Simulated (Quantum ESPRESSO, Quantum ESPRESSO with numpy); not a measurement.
# Strain and the band edges of Ca2SeO (invented, started as CuAu-ordered zincblende), part 2 of 2

Aim: how do the band edges of Ca2SeO (invented, started as CuAu-ordered zincblende) move and split under small strains? The cell was relaxed beforehand at this level; its volume lies 27.3 % under that of the starting entry.

Quantum ESPRESSO 7.5; DFT PBEsol, scalar-relativistic, plane waves, GBRV ultrasoft pseudopotentials.

So far. Step 6 (Ground state of the strained cell: uniform, -1 %): The run ends at a pressure of 2.15 GPa. Step 8 (Ground state of the strained cell: along x, +1 %): The run ends at a pressure of -0.78 GPa.

## Step 10: Ground state of the strained cell: along x, -1 %

The same strain reversed: the difference of the two runs gives the linear term.

The cell differs from the one that the last finished run ended in (a 4.615 → 4.524 Å).

scf.in

```
 &control
    calculation='scf',
    prefix='x',
    outdir='./tmp',
    pseudo_dir='./pseudo',
    tprnfor=.true.,
    tstress=.true.,
 /
 &system
    ibrav=0,
    nat=4,
    ntyp=3,
    ecutwfc=45.0,
    ecutrho=270.0,
    occupations='fixed',
    nbnd=18,
 /
 &electrons
    conv_thr=1.0d-10,
    mixing_beta=0.7,
    electron_maxstep=100,
 /
ATOMIC_SPECIES
 O      15.9990  O.upf
 Se     78.9710  Se.upf
 Ca     40.0780  Ca.upf
CELL_PARAMETERS angstrom
     4.523579531    0.000000000    0.000000000
     0.000000000    4.569272254    0.000000000
     0.000000000    0.000000000    3.947501312
ATOMIC_POSITIONS crystal
 O      0.000000000   0.000000000   0.000000000
 Se     0.500000000   0.500000000   0.500000000
 Ca     0.000000000   0.500000000   0.000000000
 Ca     0.500000000   0.000000000   1.000000000
K_POINTS automatic
 4 4 6 0 0 0
```

Launch:

```bash
> OMP_NUM_THREADS=1 mpirun -n 4 pw.x -nk 4 -in scf.in > scf.out
```

The program printed:

```text
[banner, memory and clock lines left out]
Program PWSCF v.7.5

     Message from routine setup:
     using ibrav=0 with symmetry is DISCOURAGED, use correct ibrav instead

     G-vector sticks info

     bravais-lattice index     =            0
     lattice parameter (alat)  =       8.5483  a.u.
     unit-cell volume          =     550.6151 (a.u.)^3
     number of atoms/cell      =            4
     number of atomic types    =            3
     number of electrons       =        32.00
[...]
atom    4 type  3   force =     0.00000000    0.00000000    0.00000000

     Total force =     0.000000     Total SCF correction =     0.000000

     Computing stress (Cartesian axis) and pressure

          total   stress  (Ry/bohr**3)                   (kbar)     P=        7.99
   0.00011641   0.00000000   0.00000000           17.13        0.00        0.00
   0.00000000   0.00004302   0.00000000            0.00        6.33        0.00
   0.00000000   0.00000000   0.00000359            0.00        0.00        0.53

     XML data file, charge density, pseudopotentials, collected wavefunctions
[key lines of the parts left out:]
!    total energy              =    -225.74706003 Ry
convergence has been achieved in  13 iterations
```

The job ended after 12 s (4 MPI ranks of Intel Xeon Platinum 8375C at 2.90GHz (Ice Lake), shared host; peak memory 0.16 GiB).

The run ends at a pressure of 0.80 GPa.

## Step 11: Strained cell: along x, -1 %

bands.in

```
 &control
  verbosity = 'high'
    calculation='bands',
    prefix='x',
    outdir='./tmp',
    pseudo_dir='./pseudo',
 /
 &system
  nbnd = 23
    ibrav=0,
    nat=4,
    ntyp=3,
    ecutwfc=45.0,
    ecutrho=270.0,
    occupations='fixed',
 /
 &electrons
  diago_full_acc = .true.
  diago_thr_init = 1.0d-9
    conv_thr=1.0d-10,
    mixing_beta=0.7,
    electron_maxstep=100,
 /
ATOMIC_SPECIES
 O      15.9990  O.upf
 Se     78.9710  Se.upf
 Ca     40.0780  Ca.upf
CELL_PARAMETERS angstrom
     4.523579531    0.000000000    0.000000000
     0.000000000    4.569272254    0.000000000
     0.000000000    0.000000000    3.947501312
ATOMIC_POSITIONS crystal
 O      0.000000000   0.000000000   0.000000000
 Se     0.500000000   0.500000000   0.500000000
 Ca     0.000000000   0.500000000   0.000000000
 Ca     0.500000000   0.000000000   1.000000000
K_POINTS crystal
 2
   0.000000000  0.000000000  0.000000000 1
   0.000000000  0.000000000  0.000000000 1
```

Launch:

```bash
> OMP_NUM_THREADS=1 mpirun -n 4 pw.x -nk 4 -in bands.in > bands.out
```

The program printed:

```text
[banner, memory and clock lines left out]
Program PWSCF v.7.5

     Atomic positions and unit cell read from directory:
     ./tmp/x.save/

     Message from routine setup:
     using ibrav=0 with symmetry is DISCOURAGED, use correct ibrav instead

     Message from routine divide_et_impera:
     suboptimal parallelization: some nodes have no k-points

     G-vector sticks info

     bravais-lattice index     =            0
     lattice parameter (alat)  =       8.5483  a.u.
     unit-cell volume          =     550.6151 (a.u.)^3
     number of atoms/cell      =            4
[...]
ethr =  1.00E-09,  avg # of iterations =120.0

     End of band structure calculation

          k = 0.0000 0.0000 0.0000 (  2771 PWs)   bands (ev):

   -32.5065 -32.3765 -13.8949 -13.8780 -13.6563 -13.5228 -13.3555 -13.3344
    -8.9926  -5.4669   4.9162   4.9780   5.4800   6.1542   6.1860   6.3471
     8.1704   9.4610   9.6282   9.9104  10.7757  10.7861  13.2462

          k = 0.0000 0.0000 0.0000 (  2771 PWs)   bands (ev):

   -32.5065 -32.3765 -13.8949 -13.8780 -13.6563 -13.5228 -13.3555 -13.3344
    -8.9926  -5.4669   4.9162   4.9780   5.4800   6.1542   6.1860   6.3471
     8.1704   9.4610   9.6282   9.9104  10.7757  10.7861  13.2462

     XML data file, pseudopotentials, collected wavefunctions
```

Run time: 2.9 s. Hardware: 4 MPI ranks; peak memory 0.16 GiB; 11 s of CPU time.

From the highest filled level of the list; bands 1 to 16 are filled. Levels at the listed points:

```tsv
k1	k2	k3	band 14 (eV)	band 15 (eV)	band 16 (eV)	band 17 (eV)	band 18 (eV)	band 19 (eV)
0	0	0	-0.1929	-0.1611	0	1.823	3.114	3.281
0	0	0	-0.1929	-0.1611	0	1.823	3.114	3.281
```

## Step 12: Ground state of the strained cell: along z, +1 %

A stretch along z gives the potentials and stresses for that axis.

The cell differs from the one that the last finished run ended in (a 4.524 → 4.569 Å, c 3.948 → 3.987 Å).

Edit scf.in of step 10 so:

```diff
@@ -27,5 +27,5 @@
 CELL_PARAMETERS angstrom
-     4.523579531    0.000000000    0.000000000
+     4.569272254    0.000000000    0.000000000
      0.000000000    4.569272254    0.000000000
-     0.000000000    0.000000000    3.947501312
+     0.000000000    0.000000000    3.986976325
 ATOMIC_POSITIONS crystal
```

Launch:

```bash
> OMP_NUM_THREADS=1 mpirun -n 4 pw.x -nk 4 -in scf.in > scf.out
```

The program printed:

```text
[banner, memory and clock lines left out]
Program PWSCF v.7.5

     Message from routine setup:
     using ibrav=0 with symmetry is DISCOURAGED, use correct ibrav instead

     G-vector sticks info

     bravais-lattice index     =            0
     lattice parameter (alat)  =       8.6347  a.u.
     unit-cell volume          =     561.7387 (a.u.)^3
     number of atoms/cell      =            4
     number of atomic types    =            3
     number of electrons       =        32.00
[...]
atom    4 type  3   force =     0.00000000    0.00000000    0.00000000

     Total force =     0.000000     Total SCF correction =     0.000000

     Computing stress (Cartesian axis) and pressure

          total   stress  (Ry/bohr**3)                   (kbar)     P=       -4.65
  -0.00000995   0.00000000   0.00000000           -1.46        0.00        0.00
   0.00000000  -0.00000995   0.00000000            0.00       -1.46        0.00
   0.00000000   0.00000000  -0.00007496            0.00        0.00      -11.03

     XML data file, charge density, pseudopotentials, collected wavefunctions
[key lines of the parts left out:]
!    total energy              =    -225.74717913 Ry
convergence has been achieved in  13 iterations
```

Run time: 9.7 s. Hardware: 4 MPI ranks; peak memory 0.16 GiB.

The run ends at a pressure of -0.47 GPa.

## Step 13: Strained cell: along z, +1 %

Edit bands.in of step 11 so:

```diff
@@ -28,5 +28,5 @@
 CELL_PARAMETERS angstrom
-     4.523579531    0.000000000    0.000000000
+     4.569272254    0.000000000    0.000000000
      0.000000000    4.569272254    0.000000000
-     0.000000000    0.000000000    3.947501312
+     0.000000000    0.000000000    3.986976325
 ATOMIC_POSITIONS crystal
```

Launch:

```bash
> OMP_NUM_THREADS=1 mpirun -n 4 pw.x -nk 4 -in bands.in > bands.out
```

The program printed:

```text
[banner, memory and clock lines left out]
Program PWSCF v.7.5

     Atomic positions and unit cell read from directory:
     ./tmp/x.save/

     Message from routine setup:
     using ibrav=0 with symmetry is DISCOURAGED, use correct ibrav instead

     Message from routine divide_et_impera:
     suboptimal parallelization: some nodes have no k-points

     G-vector sticks info

     bravais-lattice index     =            0
     lattice parameter (alat)  =       8.6347  a.u.
     unit-cell volume          =     561.7387 (a.u.)^3
     number of atoms/cell      =            4
[...]
ethr =  1.00E-09,  avg # of iterations = 32.0

     End of band structure calculation

          k = 0.0000 0.0000 0.0000 (  2837 PWs)   bands (ev):

   -32.7704 -32.6583 -14.1395 -14.1395 -13.9182 -13.7996 -13.6172 -13.6172
    -9.1661  -5.6174   4.7583   4.7583   5.2558   5.9568   5.9568   6.1374
     7.9829   9.2622   9.3106   9.7107  10.5433  10.5433  12.9679

          k = 0.0000 0.0000 0.0000 (  2837 PWs)   bands (ev):

   -32.7704 -32.6583 -14.1395 -14.1395 -13.9182 -13.7996 -13.6172 -13.6172
    -9.1661  -5.6174   4.7583   4.7583   5.2558   5.9568   5.9568   6.1374
     7.9829   9.2622   9.3106   9.7107  10.5433  10.5433  12.9679

     XML data file, pseudopotentials, collected wavefunctions
```

Elapsed: 2.6 s, on 4 MPI ranks; peak memory 0.16 GiB.

From the highest filled level of the list; bands 1 to 16 are filled. Levels at the listed points:

```tsv
k1	k2	k3	band 14 (eV)	band 15 (eV)	band 16 (eV)	band 17 (eV)	band 18 (eV)	band 19 (eV)
0	0	0	-0.1806	-0.1806	0	1.845	3.125	3.173
0	0	0	-0.1806	-0.1806	0	1.845	3.125	3.173
```

## Step 14: Ground state of the strained cell: along z, -1 %

The same strain reversed: the difference of the two runs gives the linear term.

The cell differs from the one that the last finished run ended in (c 3.987 → 3.908 Å).

Edit scf.in of step 12 so:

```diff
@@ -29,3 +29,3 @@
      0.000000000    4.569272254    0.000000000
-     0.000000000    0.000000000    3.986976325
+     0.000000000    0.000000000    3.908026299
 ATOMIC_POSITIONS crystal
```

Launch:

```bash
> OMP_NUM_THREADS=1 mpirun -n 4 pw.x -nk 4 -in scf.in > scf.out
```

The program printed:

```text
[banner, memory and clock lines left out]
Program PWSCF v.7.5

     Message from routine setup:
     using ibrav=0 with symmetry is DISCOURAGED, use correct ibrav instead

     G-vector sticks info

     bravais-lattice index     =            0
     lattice parameter (alat)  =       8.6347  a.u.
     unit-cell volume          =     550.6151 (a.u.)^3
     number of atoms/cell      =            4
     number of atomic types    =            3
     number of electrons       =        32.00
[...]
atom    4 type  3   force =     0.00000000    0.00000000    0.00000000

     Total force =     0.000000     Total SCF correction =     0.000000

     Computing stress (Cartesian axis) and pressure

          total   stress  (Ry/bohr**3)                   (kbar)     P=        4.41
   0.00001555   0.00000000   0.00000000            2.29        0.00        0.00
   0.00000000   0.00001555   0.00000000            0.00        2.29        0.00
   0.00000000   0.00000000   0.00005874            0.00        0.00        8.64

     XML data file, charge density, pseudopotentials, collected wavefunctions
[key lines of the parts left out:]
!    total energy              =    -225.74724936 Ry
convergence has been achieved in  13 iterations
```

Elapsed: 9 s, on 4 MPI ranks; peak memory 0.16 GiB; 35 s of CPU time.

The run ends at a pressure of 0.44 GPa.

## Step 15: Strained cell: along z, -1 %

Edit bands.in of step 13 so:

```diff
@@ -30,3 +30,3 @@
      0.000000000    4.569272254    0.000000000
-     0.000000000    0.000000000    3.986976325
+     0.000000000    0.000000000    3.908026299
 ATOMIC_POSITIONS crystal
```

Launch:

```bash
> OMP_NUM_THREADS=1 mpirun -n 4 pw.x -nk 4 -in bands.in > bands.out
```

The program printed:

```text
[banner, memory and clock lines left out]
Program PWSCF v.7.5

     Atomic positions and unit cell read from directory:
     ./tmp/x.save/

     Message from routine setup:
     using ibrav=0 with symmetry is DISCOURAGED, use correct ibrav instead

     Message from routine divide_et_impera:
     suboptimal parallelization: some nodes have no k-points

     G-vector sticks info

     bravais-lattice index     =            0
     lattice parameter (alat)  =       8.6347  a.u.
     unit-cell volume          =     550.6151 (a.u.)^3
     number of atoms/cell      =            4
[...]
ethr =  1.00E-09,  avg # of iterations = 34.0

     End of band structure calculation

          k = 0.0000 0.0000 0.0000 (  2763 PWs)   bands (ev):

   -32.5080 -32.3953 -13.8807 -13.8807 -13.6599 -13.5411 -13.3557 -13.3557
    -8.9338  -5.4869   4.9143   4.9143   5.5624   6.1778   6.1778   6.4051
     8.2141   9.4608   9.6570   9.8409  10.8309  10.8309  13.2409

          k = 0.0000 0.0000 0.0000 (  2763 PWs)   bands (ev):

   -32.5080 -32.3953 -13.8807 -13.8807 -13.6599 -13.5411 -13.3557 -13.3557
    -8.9338  -5.4869   4.9143   4.9143   5.5624   6.1778   6.1778   6.4051
     8.2141   9.4608   9.6570   9.8409  10.8309  10.8309  13.2409

     XML data file, pseudopotentials, collected wavefunctions
```

Run time: 2.5 s. Hardware: 4 MPI ranks; peak memory 0.16 GiB; 9.2 s of CPU time.

From the highest filled level of the list; bands 1 to 16 are filled. Levels at the listed points:

```tsv
k1	k2	k3	band 14 (eV)	band 15 (eV)	band 16 (eV)	band 17 (eV)	band 18 (eV)	band 19 (eV)
0	0	0	-0.2274	-0.2274	0	1.809	3.056	3.252
0	0	0	-0.2274	-0.2274	0	1.809	3.056	3.252
```

## Step 16: Deformation potentials

Levels of different cells share no zero. Differences between bands need none; single edges are taken against the potential at the nuclei and a deep semicore band.

This step: DFT PBEsol, scalar-relativistic, plane waves, GBRV ultrasoft pseudopotentials (Quantum ESPRESSO with numpy post-processing).

This step gave:

* modulus for uniform scaling (Voigt): 68 GPa
* conduction volume potential: 5.172 eV, from the deepest semicore band
* valence volume potential: 4.115 eV, from the deepest semicore band
* longitudinal constants: 159.6, 159.6, 98.4 GPa, along x, y and z of the run's Cartesian frame, ions relaxed
* effective acoustic potentials: 5.04, 4.44 eV, electrons and holes, as the scattering model takes them: the volume part, with a shear part where a uniaxial potential or b and d were obtained; below cubic symmetry the r.m.s. over the strain directions that were run, each counted once
* bulk modulus: 61.2 GPa
* volume deformation potential of the gap: 1.057 eV, dE_gap/dlnV
* pressure coefficient of the gap: -21.1 meV/GPa

Central differences at +-0.01; hydro per unit volume strain; mean over a degenerate set; potential at the nuclei: smooth potential under a Gaussian of 0.2 Å, mean over atoms; neither reference gives absolute potentials. Deformation, by row:

```tsv
strain	band	point	kx (Å⁻¹)	ky (Å⁻¹)	kz (Å⁻¹)	dE/d(strain), from the electrostatic potential at the nuclei (eV)	the same from the deepest semicore band (eV)	lowest branch less the mean (eV)	highest branch less the mean (eV)
hydro	conduction	Γ	0	0	0	4.085	5.172	-	-
hydro	valence	Γ	0	0	0	3.027	4.115	-	-
xx	conduction	Γ	0	0	0	5.695	6.944	-	-
xx	valence	Γ	0	0	0	5.029	6.278	-	-
zz	conduction	Γ	0	0	0	0.865	1.603	-	-
zz	valence	Γ	0	0	0	-0.963	-0.225	-	-
```

One per cent more volume, by uniform scaling, moves the gap of 1.83 eV by +11 meV.

## Step 17: Results

```json
{"modulus for uniform scaling (Voigt)": "68 GPa", "conduction volume potential": "5.172 eV, from the deepest semicore band", "valence volume potential": "4.115 eV, from the deepest semicore band", "longitudinal constants": "159.6, 159.6, 98.4 GPa, along x, y and z of the run's Cartesian frame, ions relaxed", "effective acoustic potentials": "5.04, 4.44 eV, electrons and holes, as the scattering model takes them: the volume part, with a shear part where a uniaxial potential or b and d were obtained; below cubic symmetry the r.m.s. over the strain directions that were run, each counted once", "bulk modulus": "61.2 GPa", "volume deformation potential of the gap": "1.057 eV, dE_gap/dlnV", "pressure coefficient of the gap": "-21.1 meV/GPa"}
```

The gap changes by 1.06 eV per unit of uniform volume strain, and by -21 meV per GPa of hydrostatic pressure. Uniform shrinking of the cell narrows the gap. Pressure strains the axes unevenly, so the pressure coefficient follows from the strain along each axis and is not the volume potential over the bulk modulus. Differences between bands need no reference. Shifts of a single edge depend on the reference, and neither one used here is absolute. Spin–orbit coupling is left out, which can shift and split bands of the heavier elements. The structure was built on a prototype and is not known to exist; its stability against other structures was not tested. Below cubic symmetry pressure strains the axes unequally, so the pressure coefficient is built from the potentials along the axes and differs from −a/B.

[Launcher and loader lines and one remark on files are left out of these logs.]

[Logs are printed without paths, hosts, clocks, repeated set-up lines and the standing remarks that a program may print on its own settings, such as how far it seeks lower states.]

[Hosts, paths, dates, database ids (printed as entryN), source tags and the programs' standing remarks are cut or masked in the printed files.]
